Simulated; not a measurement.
# The Hf2NS2 MXene monolayer between two gates, part 3 of 4

Aim: charge, voltage and capacitance of the Hf2NS2 MXene monolayer in a field-effect set-up.

Plane-wave DFT, PBE-D3(BJ), built-in PAW.

So far. Step 7 (Gated layer, added electrons -8×10¹³ per cm², start …): Against the uncharged case this takes -3.01 V.

## (8) Gated layer, added electrons 15×10¹³ per cm²

Contents of input.yaml:

```yaml
crystal:
  lattice:
    - [3.3828883226, 0.0, 0.0]
    - [-1.6914441613, 2.9296672255, 0.0]
    - [0.0, 0.0, 41.8700991727]
  atoms:
    - { symbol: S, position: [0.3333333333, 0.6666666667, 0.4322893988] }
    - { symbol: Hf, position: [0.6666666667, 0.3333333333, 0.4695484549] }
    - { symbol: "N", position: [0.0, 0.0, 0.5] }
    - { symbol: Hf, position: [0.3333333333, 0.6666666667, 0.5304515451] }
    - { symbol: S, position: [0.6666666667, 0.3333333333, 0.5677106012] }
  periodic: [true, true, false]
  symmetry: { detect: true }
total_charge: -0.148662
kpoints:
  mp_grid: { grid: [54, 54, 1] }
  band_path:
    path: [[0, 0, 0], [0.5, 0, 0], [0.33333333, 0.33333333, 0], [0, 0, 0]]
    npoints: 16
hamiltonian:
  xc: pbe
  dispersion: d3bj
scf:
  occupations: { method: fermi_dirac, width: 0.02585 }
  convergence: { dr2_threshold: 1.0e-10 }
output:
  forces: true
  eigenvalues: true
  dos: { projected: true, e_range: [-3, 3], de: 0.01 }
  write_potential: true
  write_density: true
  volumetric_format: npy
  elf: true
external_charges:
  - { charge: 0, barrier: 10, axis: 3, height: 27.27, sigma: 0.25 }
  - { charge: 0.074331, axis: 3, height: 28.77, sigma: 0.5 }
  - { charge: 0, barrier: 10, axis: 3, height: 14.6, sigma: 0.25 }
  - { charge: 0.074331, axis: 3, height: 13.1, sigma: 0.5 }
```

Command:

```
$ dft run input.yaml --threads 4 --pin off --max-ram 12288MiB --backend cpu --events-out ev --progress --plain --runs-dir out
```

Numbers of over 12 decimals in the logs are rounded to 6 here.

The log of the run:

```text
[...]
Crystal: 5 atoms, lattice volume = 414.964 Å³
Basis set: ecut = 420 eV, 8143 PW (Γ), exchange–correlation on 48×48×576 points (8 copies of the dense FFT grid, shifted against one another)
Bands: 42, of which v1, the nominal top of the filled ones, is band 35 counted from 1 (34 counted from 0)
Symmetry: 12 space group operations
[...]
k-points: 271 of 2916
[...]
--- Band table (eV; the first three rows and the last of 271) ---
  k-point 0: bands = [... 31 lower, -2.0305, -0.9298, -0.9298, 0.5597, 0.5597, 0.8091, 1.8068, 2.5750, ... 3 higher]
  k-point 1: bands = [... 31 lower, -1.9933, -0.9702, -0.9464, 0.5609, 0.5782, 0.8158, 1.8229, 2.5044, ... 3 higher]
  k-point 2: bands = [... 31 lower, -1.9198, -1.0834, -0.9932, 0.5510, 0.6305, 0.8436, 1.8691, 2.4332, ... 3 higher]
  k-point 270: bands = [... 31 lower, -3.5705, -3.1909, -3.1909, 1.4022, 1.4022, 1.9767, 3.7681, 3.7681, ... 3 higher]
[key lines of the parts left out:]
SCF converged after 13 iterations
Free energy (F): -33640.404484 eV
Fermi energy:    -0.041234 eV
```

Run time: 3.8 min. Hardware: 4 threads of Arm Neoverse V1, shared host; peak memory 3.3 GiB.

Running mean over a fixed 2.8 Å (it still follows the layers) of the planar mean; beyond a gate it holds the 10 eV model barrier. Electron's electrostatic potential energy less the Fermi level against z:

| z (Å) | electron's electrostatic potential energy less the Fermi level (eV) |
| --- | --- |
| 4 | 10.0 |
| 5 | 10.0 |
| 6 | 10.0 |
| 7 | 10.0 |
| 8 | 10.0 |
| 9 | 10.0 |
| 10 | 10.0 |
| 11 | 10.0 |
| 12 | 10.1 |
| 13 | 10.4 |
| 14 | 8.55 |
| 15 | 6.14 |
| 16 | 3.67 |
| 17 | 0.587 |
| 18 | -3.74 |
| 19 | -8.62 |
| 20 | -9.34 |
| 21 | -9.91 |
| 22 | -9.29 |
| 23 | -8.33 |
| 24 | -3.01 |
| 25 | 1.08 |
| 26 | 3.97 |
| 27 | 6.45 |
| 28 | 8.88 |
| 29 | 10.4 |
| 30 | 10.1 |
| 31 | 10.0 |
| 32 | 10.0 |
| 33 | 10.0 |
| 34 | 10.0 |
| 35 | 10.0 |
| 36 | 10.0 |
| 37 | 10.0 |
| 38 | 10.0 |

Against the uncharged case this takes +5.52 V.

## (9) Gated layer, added electrons -15×10¹³ per cm²

input.yaml: that of step 8 with these lines changed.

```diff
@@ -13,3 +13,3 @@
   symmetry: { detect: true }
-total_charge: -0.148662
+total_charge: 0.148662
 kpoints:
@@ -35,4 +35,4 @@
   - { charge: 0, barrier: 10, axis: 3, height: 27.27, sigma: 0.25 }
-  - { charge: 0.074331, axis: 3, height: 28.77, sigma: 0.5 }
+  - { charge: -0.074331, axis: 3, height: 28.77, sigma: 0.5 }
   - { charge: 0, barrier: 10, axis: 3, height: 14.6, sigma: 0.25 }
-  - { charge: 0.074331, axis: 3, height: 13.1, sigma: 0.5 }
+  - { charge: -0.074331, axis: 3, height: 13.1, sigma: 0.5 }
```

The log of the run:

```text
[...]
Crystal: 5 atoms, lattice volume = 414.964 Å³
Basis set: ecut = 420 eV, 8143 PW (Γ), exchange–correlation on 48×48×576 points (8 copies of the dense FFT grid, shifted against one another)
Bands: 42, of which v1, the nominal top of the filled ones, is band 34 counted from 1 (33 counted from 0)
Symmetry: 12 space group operations
[...]
k-points: 271 of 2916
[...]
k-point 0: bands = [... 30 lower, -12.9224, -12.9224, -11.8018, -11.8018, -10.4622, -10.4622, -10.1524, -9.0143, ... 4 higher]
  k-point 1: bands = [... 30 lower, -12.9222, -12.8342, -11.8437, -11.8198, -10.4579, -10.4421, -10.1452, -9.0001, ... 4 higher]
  k-point 2: bands = [... 30 lower, -12.9215, -12.7222, -11.9604, -11.8701, -10.4599, -10.3854, -10.1157, -8.9592, ... 4 higher]
  k-point 270: bands = [... 30 lower, -14.3743, -14.3743, -13.8882, -13.8882, -9.5750, -9.5750, -8.9440, -7.1949, ... 4 higher]
[key lines of the parts left out:]
SCF converged after 13 iterations
Free energy (F): -33638.743984 eV
Fermi energy:    -11.227833 eV
```

The job ended after 4.1 min (4 threads; peak memory 3.3 GiB; 16 min of CPU time).

Against the uncharged case this takes -5.67 V.

## (10) The series together

This step: plane-wave DFT, PBE-D3(BJ), built-in PAW; charging by gates.

The potential behind each gate is read from every run and counted from the uncharged case.

Voltage on the gate against the layer's Fermi level, from the uncharged case, mean of the two gates. The gate voltage by added electrons:

| added electrons (10¹³ per cm²) | gate voltage (V) |
| --- | --- |
| -15.0 | -5.67 |
| -8.0 | -3.01 |
| -3.0 | -1.12 |
| 0.0 | 0 |
| 3.0 | 1.12 |
| 8.0 | 2.97 |
| 15.0 | 5.52 |

Charge step over voltage step between neighbouring densities. Total capacitance against added electrons:

| added electrons (10¹³ per cm²) | total capacitance (µF/cm²) |
| --- | --- |
| -11.50 | 4.22 |
| -5.50 | 4.25 |
| -1.50 | 4.29 |
| 1.50 | 4.30 |
| 5.50 | 4.33 |
| 11.50 | 4.39 |

By hand: 10¹³ electrons per cm² are 0.001 e/Å², which by Gauss's law end a field of 0.181 V/Å. At 15×10¹³ holes per cm², shared by two gates, the field towards a gate is 1.357 V/Å, which over the 5 Å from the outer atoms would drop 6.79 V; the run needs 5.67 V.

## (11) Relaxing the charged layer, added electrons -15×10¹³ per cm²

This step: plane-wave DFT, PBE-D3(BJ), built-in PAW.

The charge changes the bonds and the gates pull on the outer atoms, so the atoms are relaxed, with one height held.

input.yaml, the sections that differ from step 9:

```yaml
kpoints:
  mp_grid: { grid: [18, 18, 1] }
scf:
  occupations: { method: fermi_dirac, width: 0.05 }
  convergence: { dr2_threshold: 1.0e-09 }
relax:
  f_tol: 0.003
  max_steps: 50
  constraints: [{ site: 2, fix: z }]
output:
  write_potential: true
  write_density: true
  volumetric_format: npy
# crystal, total_charge, hamiltonian, external_charges: as in step 9
```

The log of the run:

```text
[...]
Crystal: 5 atoms, lattice volume = 414.964 Å³
Basis set: ecut = 420 eV, 8143 PW (Γ), exchange–correlation on 48×48×576 points (8 copies of the dense FFT grid, shifted against one another)
Bands: 42, of which v1, the nominal top of the filled ones, is band 34 counted from 1 (33 counted from 0)
Symmetry: 12 space group operations
[...]
k-points: 37 of 324
[...]
SCF iter   1: F=—  HF=-33641.409334 eV  |F-HF|=—  |Δ(HF+E_count)|=         —  Δρ=4.21e-2  dr2=1.01e1  ethr=3.10e-3  ⟨swp⟩=15.4  Hψ=12605  notcnv=0  defer=5
[...]
SCF iter  12: F=-33638.748434 eV  HF=-33638.748434 eV  |F-HF|=4.47e-9  |Δ(HF+E_count)|=   3.05e-8  Δρ=2.92e-7  dr2=2.57e-10  ethr=1.45e-12  ⟨swp⟩=16.0  Hψ=18364  notcnv=0
SCF 1 converged in 12 iterations: F = -33638.748434 eV  dr2 = 2.57e-10
[...]
relax step   1: F+E_penalty+E_count = -33638.74843369 eV  Δ(F+E_penalty+E_count) = +0.000e0 eV  max|allowed force component| = 3.607e-1 eV/Å  Δτ_max = 0.0000 Å  (12 SCF iters, accepted)
[...]
SCF iter   9: F=-33638.741664 eV  HF=-33638.741664 eV  |F-HF|=1.39e-8  |Δ(HF+E_count)|=   2.39e-8  Δρ=4.67e-7  dr2=4.11e-10  ethr=1.45e-12  ⟨swp⟩=13.2  Hψ=18806  notcnv=0
SCF 2 converged in 9 iterations: F = -33638.741664 eV  dr2 = 4.11e-10
relax step   2: F+E_penalty+E_count = -33638.74166415 eV  Δ(F+E_penalty+E_count) = +6.770e-3 eV  max|allowed force component| = 4.467e-1 eV/Å  Δτ_max = 0.0423 Å  (9 SCF iters, rejected (line search))
SCF iter   1: F=—  HF=-33638.756472 eV  |F-HF|=—  |Δ(HF+E_count)|=         —  Δρ=1.40e-3  dr2=1.69e-2  ethr=2.16e-4  ⟨swp⟩=18.9  Hψ=8446  notcnv=0  defer=65
[...]
SCF iter   9: F=-33638.753334 eV  HF=-33638.753334 eV  |F-HF|=5.06e-9  |Δ(HF+E_count)|=   2.57e-8  Δρ=3.63e-7  dr2=5.37e-10  ethr=1.45e-12  ⟨swp⟩=15.1  Hψ=16594  notcnv=0
SCF 3 converged in 9 iterations: F = -33638.753334 eV  dr2 = 5.37e-10
relax step   3: F+E_penalty+E_count = -33638.75333442 eV  Δ(F+E_penalty+E_count) = -4.901e-3 eV  max|allowed force component| = 3.521e-2 eV/Å  Δτ_max = 0.0149 Å  (9 SCF iters, accepted)
[...]
relax step   4: F+E_penalty+E_count = -33638.75342534 eV  Δ(F+E_penalty+E_count) = -9.092e-5 eV  max|allowed force component| = 6.587e-3 eV/Å  Δτ_max = 0.0038 Å  (7 SCF iters, accepted)
SCF iter   1: F=—  HF=-33638.753550 eV  |F-HF|=—  |Δ(HF+E_count)|=         —  Δρ=2.64e-5  dr2=9.94e-6  ethr=1.35e-7  ⟨swp⟩=17.2  Hψ=6617  notcnv=0  defer=70
[...]
SCF iter   6: F=-33638.753430 eV  HF=-33638.753430 eV  |F-HF|=7.71e-10  |Δ(HF+E_count)|=   1.14e-9  Δρ=2.11e-7  dr2=1.91e-10  ethr=1.45e-12  ⟨swp⟩=15.1  Hψ=16457  notcnv=0
SCF 5 converged in 6 iterations: F = -33638.753430 eV  dr2 = 1.91e-10
relax step   5: F+E_penalty+E_count = -33638.75342983 eV  Δ(F+E_penalty+E_count) = -4.494e-6 eV  max|allowed force component| = 2.195e-4 eV/Å  Δτ_max = 0.0007 Å  (6 SCF iters, accepted)
[...]
the band table was solved once a step of the walk had ended and its energy, with any forces and stress, was formed, with the checks that follow a solve (11315 applications of the Hamiltonian). They found nothing against the state; the energy, forces and stress were not computed again (output.eigenvalues in the input reference)
SCF converged after 6 iterations
Free energy (F): -33638.753430 eV
[...]
Internal energy: -33638.746466 eV  (E = F + TS)
E sigma→0 (E₀):  -33638.749948 eV
Entropy (-TS):   -0.006964 eV (-1.393 meV/atom)
Fermi energy:    -11.135420 eV
[...]
--- Forces (eV/Å), atoms and charges each counted from 1 ---
  atom   1  S      0.00000000    -0.00000000    -0.00021955
  atom   2  Hf    -0.00000000    -0.00000000     0.00010111
  atom   3  N     -0.00000000     0.00000000     0.00000000
  atom   4  Hf     0.00000000     0.00000000    -0.00010111
  atom   5  S      0.00000000     0.00000000     0.00021955
  external charge   1     0.00000000     0.00000000     0.00158506
  external charge   2     0.00000000     0.00000000    -0.05043999
  external charge   3     0.00000000     0.00000000    -0.00158438
  external charge   4     0.00000000     0.00000000     0.05043999
  max |Σ_I F_I| component, the external charges' with the atoms': 6.81e-7 eV/Å
--- Band table (eV; the first three rows and the last of 37) ---
  k-point 0: bands = [... 30 lower, -12.9506, -12.9506, -11.8152, -11.8152, -10.3788, -10.3788, -10.1269, -8.9625, ... 4 higher]
  k-point 1: bands = [... 30 lower, -12.9488, -12.6237, -12.1407, -11.9522, -10.4174, -10.2226, -10.0229, -8.8533, ... 4 higher]
  k-point 2: bands = [... 30 lower, -12.9550, -12.8210, -12.4846, -12.2222, -10.6850, -9.8976, -9.7341, -8.6990, ... 4 higher]
  k-point 36: bands = [... 30 lower, -14.3663, -14.3663, -13.8664, -13.8664, -9.4913, -9.4913, -8.9032, -7.2103, ... 4 higher]
--- Relaxed structure (5 steps of the walk, 4 accepted, 0 SCFs on fresh bases) ---
  F+E_penalty+E_count = -33638.75342983 eV   max|allowed force component| = 2.195e-4 eV/Å
  cell:  # Å, volume = 414.9635 Å³
    - [3.382888, 0.0, 0.0]
    - [-1.691444, 2.929667, 0.0]
    - [0.0, 0.0, 41.8700991727]
  atoms:
    - { symbol: S, position: [0.333333, 0.666667, 0.432165] }
    - { symbol: Hf, position: [0.666667, 0.333333, 0.469178] }
    - { symbol: N, position: [0, 0, 0.500000] }
    - { symbol: Hf, position: [0.333333, 0.666667, 0.530822] }
    - { symbol: S, position: [0.666667, 0.333333, 0.567835] }
```

Elapsed: 97 s, on 4 threads; peak memory 1.2 GiB; 6.4 min of CPU time.

Relaxation path:

| step | energy less that of the first step (eV) | largest force component (eV/Å) |
| --- | --- | --- |
| 1 | 0.0000 | 0.3607 |
| 2 | 0.0068 | 0.4467 |
| 3 | -0.0049 | 0.0352 |
| 4 | -0.0050 | 0.0066 |
| 5 | -0.0050 | 0.0002 |

Relaxation step 2 was tried and not accepted.

Forces are held to the 12 operations that the run works with; a distortion that breaks them can't arise in this run.

The atoms that moved most (Å):

| atom | dx | dy | dz | length |
| --- | --- | --- | --- | --- |
| Hf4 | 0.000 | 0.000 | 0.016 | 0.016 |
| Hf2 | 0.000 | 0.000 | -0.016 | 0.016 |
| S5 | 0.000 | 0.000 | 0.005 | 0.005 |
| S1 | 0.000 | 0.000 | -0.005 | 0.005 |

The relaxed structure:

```cif
data_structure
_symmetry_space_group_name_H-M 'P 1'
_symmetry_Int_Tables_number 1
_cell_length_a 3.3829
_cell_length_b 3.3829
_cell_length_c 41.8701
_cell_angle_alpha 90.000
_cell_angle_beta 90.000
_cell_angle_gamma 120.000
_cell_volume 414.96
loop_
_atom_site_label
_atom_site_type_symbol
_atom_site_fract_x
_atom_site_fract_y
_atom_site_fract_z
_atom_site_occupancy
S1 S 0.33333 0.66667 0.43217 1
Hf2 Hf 0.66667 0.33333 0.46918 1
N3 N 0.00000 0.00000 0.50000 1
Hf4 Hf 0.33333 0.66667 0.53082 1
S5 S 0.66667 0.33333 0.56783 1
```

This step gave:

* energy at zero smearing: -33638.7499 eV
* potential beyond the upper barrier and gate, less the barrier, from the Fermi level: 11.14 eV

The relaxation took 5 steps and lowered the energy by 0.0050 eV; the largest force on the free atoms ends at 2.2e-4 eV/Å.

## (12) Relaxing the charged layer, added electrons 15×10¹³ per cm²

input.yaml: that of step 11 with these lines changed.

```diff
@@ -13,3 +13,3 @@
   symmetry: { detect: true }
-total_charge: 0.148662
+total_charge: -0.148662
 kpoints:
@@ -28,5 +28,5 @@
   - { charge: 0, barrier: 10, axis: 3, height: 27.27, sigma: 0.25 }
-  - { charge: -0.074331, axis: 3, height: 28.77, sigma: 0.5 }
+  - { charge: 0.074331, axis: 3, height: 28.77, sigma: 0.5 }
   - { charge: 0, barrier: 10, axis: 3, height: 14.6, sigma: 0.25 }
-  - { charge: -0.074331, axis: 3, height: 13.1, sigma: 0.5 }
+  - { charge: 0.074331, axis: 3, height: 13.1, sigma: 0.5 }
 output:
```

The log of the run:

```text
[...]
Crystal: 5 atoms, lattice volume = 414.964 Å³
Basis set: ecut = 420 eV, 8143 PW (Γ), exchange–correlation on 48×48×576 points (8 copies of the dense FFT grid, shifted against one another)
Bands: 42, of which v1, the nominal top of the filled ones, is band 35 counted from 1 (34 counted from 0)
Symmetry: 12 space group operations
[...]
k-points: 37 of 324
[...]
SCF iter   1: F=—  HF=-33643.064782 eV  |F-HF|=—  |Δ(HF+E_count)|=         —  Δρ=4.17e-2  dr2=1.01e1  ethr=3.10e-3  ⟨swp⟩=13.8  Hψ=11227  notcnv=0  defer=4
[...]
SCF iter  12: F=-33640.407645 eV  HF=-33640.407645 eV  |F-HF|=4.58e-9  |Δ(HF+E_count)|=   9.92e-9  Δρ=4.12e-7  dr2=6.59e-10  ethr=1.45e-12  ⟨swp⟩=12.5  Hψ=17302  notcnv=0
SCF 1 converged in 12 iterations: F = -33640.407645 eV  dr2 = 6.59e-10
[...]
relax step   1: F+E_penalty+E_count = -33640.40764495 eV  Δ(F+E_penalty+E_count) = +0.000e0 eV  max|allowed force component| = 3.676e-1 eV/Å  Δτ_max = 0.0000 Å  (12 SCF iters, accepted)
[...]
SCF iter   8: F=-33640.406445 eV  HF=-33640.406445 eV  |F-HF|=1.17e-8  |Δ(HF+E_count)|=   3.66e-8  Δρ=3.22e-7  dr2=2.22e-10  ethr=1.45e-12  ⟨swp⟩=13.4  Hψ=15019  notcnv=0
SCF 2 converged in 8 iterations: F = -33640.406445 eV  dr2 = 2.22e-10
relax step   2: F+E_penalty+E_count = -33640.40644496 eV  Δ(F+E_penalty+E_count) = +1.200e-3 eV  max|allowed force component| = 4.023e-1 eV/Å  Δτ_max = 0.0283 Å  (8 SCF iters, rejected (line search))
SCF iter   1: F=—  HF=-33640.413387 eV  |F-HF|=—  |Δ(HF+E_count)|=         —  Δρ=7.61e-4  dr2=2.05e-3  ethr=2.50e-5  ⟨swp⟩=15.4  Hψ=6926  notcnv=0  defer=70
[...]
SCF iter   8: F=-33640.412660 eV  HF=-33640.412660 eV  |F-HF|=8.75e-9  |Δ(HF+E_count)|=   1.15e-8  Δρ=2.51e-7  dr2=1.21e-10  ethr=1.45e-12  ⟨swp⟩=11.8  Hψ=13093  notcnv=0
SCF 3 converged in 8 iterations: F = -33640.412660 eV  dr2 = 1.21e-10
relax step   3: F+E_penalty+E_count = -33640.41266049 eV  Δ(F+E_penalty+E_count) = -5.016e-3 eV  max|allowed force component| = 9.251e-3 eV/Å  Δτ_max = 0.0103 Å  (8 SCF iters, accepted)
SCF iter   1: F=—  HF=-33640.412817 eV  |F-HF|=—  |Δ(HF+E_count)|=         —  Δρ=4.63e-5  dr2=2.51e-5  ethr=1.62e-7  ⟨swp⟩=15.0  Hψ=5928  notcnv=0  defer=72
[...]
SCF iter   6: F=-33640.412671 eV  HF=-33640.412671 eV  |F-HF|=1.83e-9  |Δ(HF+E_count)|=   1.09e-8  Δρ=3.68e-7  dr2=6.66e-10  ethr=1.45e-12  ⟨swp⟩=15.1  Hψ=16980  notcnv=0
SCF 4 converged in 6 iterations: F = -33640.412671 eV  dr2 = 6.66e-10
relax step   4: F+E_penalty+E_count = -33640.41267115 eV  Δ(F+E_penalty+E_count) = -1.067e-5 eV  max|allowed force component| = 1.496e-3 eV/Å  Δτ_max = 0.0013 Å  (6 SCF iters, accepted)
[...]
SCF converged after 6 iterations
Free energy (F): -33640.412671 eV
[...]
Internal energy: -33640.402821 eV  (E = F + TS)
E sigma→0 (E₀):  -33640.407746 eV
Entropy (-TS):   -0.009850 eV (-1.970 meV/atom)
Fermi energy:    -0.138270 eV
[...]
--- Forces (eV/Å), atoms and charges each counted from 1 ---
  atom   1  S     -0.00000000    -0.00000000    -0.00149618
  atom   2  Hf    -0.00000000     0.00000000    -0.00086000
  atom   3  N     -0.00000000     0.00000000     0.00000000
  atom   4  Hf     0.00000000    -0.00000000     0.00086000
  atom   5  S      0.00000000     0.00000000     0.00149618
  external charge   1     0.00000000     0.00000000     0.00809682
  external charge   2     0.00000000     0.00000000    -0.05043436
  external charge   3     0.00000000     0.00000000    -0.00809406
  external charge   4     0.00000000     0.00000000     0.05043436
  max |Σ_I F_I| component, the external charges' with the atoms': 2.76e-6 eV/Å
--- Band table (eV; the first three rows and the last of 37) ---
  k-point 0: bands = [... 31 lower, -1.9787, -0.9049, -0.9049, 0.4942, 0.4942, 0.7819, 1.7608, 2.5531, ... 3 higher]
  k-point 1: bands = [... 31 lower, -1.8362, -1.2307, -1.0412, 0.4501, 0.6463, 0.8690, 1.8992, 2.3657, ... 3 higher]
  k-point 2: bands = [... 31 lower, -1.9192, -1.7597, -1.3104, 0.1713, 0.9655, 1.1181, 2.1398, 2.3571, ... 3 higher]
  k-point 36: bands = [... 31 lower, -3.5748, -3.2048, -3.2048, 1.3264, 1.3264, 1.9218, 3.7743, 3.7743, ... 3 higher]
--- Relaxed structure (4 steps of the walk, 3 accepted, 0 SCFs on fresh bases) ---
  F+E_penalty+E_count = -33640.41267115 eV   max|allowed force component| = 1.496e-3 eV/Å
  cell:  # Å, volume = 414.9635 Å³
    - [3.382888, 0.0, 0.0]
    - [-1.691444, 2.929667, 0.0]
    - [0.0, 0.0, 41.8700991727]
  atoms:
    - { symbol: S, position: [0.333333, 0.666667, 0.432170] }
    - { symbol: Hf, position: [0.666667, 0.333333, 0.469809] }
    - { symbol: N, position: [0, 0, 0.500000] }
    - { symbol: Hf, position: [0.333333, 0.666667, 0.530191] }
    - { symbol: S, position: [0.666667, 0.333333, 0.567830] }
```

Wall time 79 s (4 threads); peak memory 1.2 GiB; 5.2 min of CPU time.

Relaxation path:

| step | energy less that of the first step (eV) | largest force component (eV/Å) |
| --- | --- | --- |
| 1 | 0.0000 | 0.3676 |
| 2 | 0.0012 | 0.4023 |
| 3 | -0.0050 | 0.0093 |
| 4 | -0.0050 | 0.0015 |

Relaxation step 2 was tried and not accepted.

The run keeps the 12 symmetry operations that it works with, so distortions that break them were not tested.

The atoms that moved most (Å):

| atom | dx | dy | dz | length |
| --- | --- | --- | --- | --- |
| Hf2 | 0.000 | 0.000 | 0.011 | 0.011 |
| Hf4 | 0.000 | 0.000 | -0.011 | 0.011 |
| S5 | 0.000 | 0.000 | 0.005 | 0.005 |
| S1 | 0.000 | 0.000 | -0.005 | 0.005 |

Final coordinates:

```xyz
5
Lattice="3.3829 0.0000 0.0000 -1.6914 2.9297 0.0000 0.0000 0.0000 41.8701" Properties=species:S:1:pos:R:3
S     0.0000    1.9531   18.0950
Hf    1.6914    0.9766   19.6710
N     0.0000    0.0000   20.9350
Hf    0.0000    1.9531   22.1991
S     1.6914    0.9766   23.7751
```

This step gave:

| Property | Result |
| --- | --- |
| energy at zero smearing | -33640.4077 eV |
| potential beyond the upper barrier and gate, less the barrier, from the Fermi level | 0.1383 eV |

The relaxation took 4 steps and lowered the energy by 0.0050 eV; the largest force on the free atoms ends at 0.0015 eV/Å.

[end of part 3 of 4]

[Logs are printed without paths, hosts, clocks, repeated set-up lines and the standing remarks that a program may print on its own settings, such as how far it seeks lower states.]

[Hosts, paths, dates, database ids (printed as entryN), source tags and the programs' standing remarks are cut or masked in the printed files.]

[Maps of the electrostatic potential energy from the program leave out the sawtooth potential of an applied field or a dipole correction, so their vacuum need not be flat; planar profiles and work functions include it.]
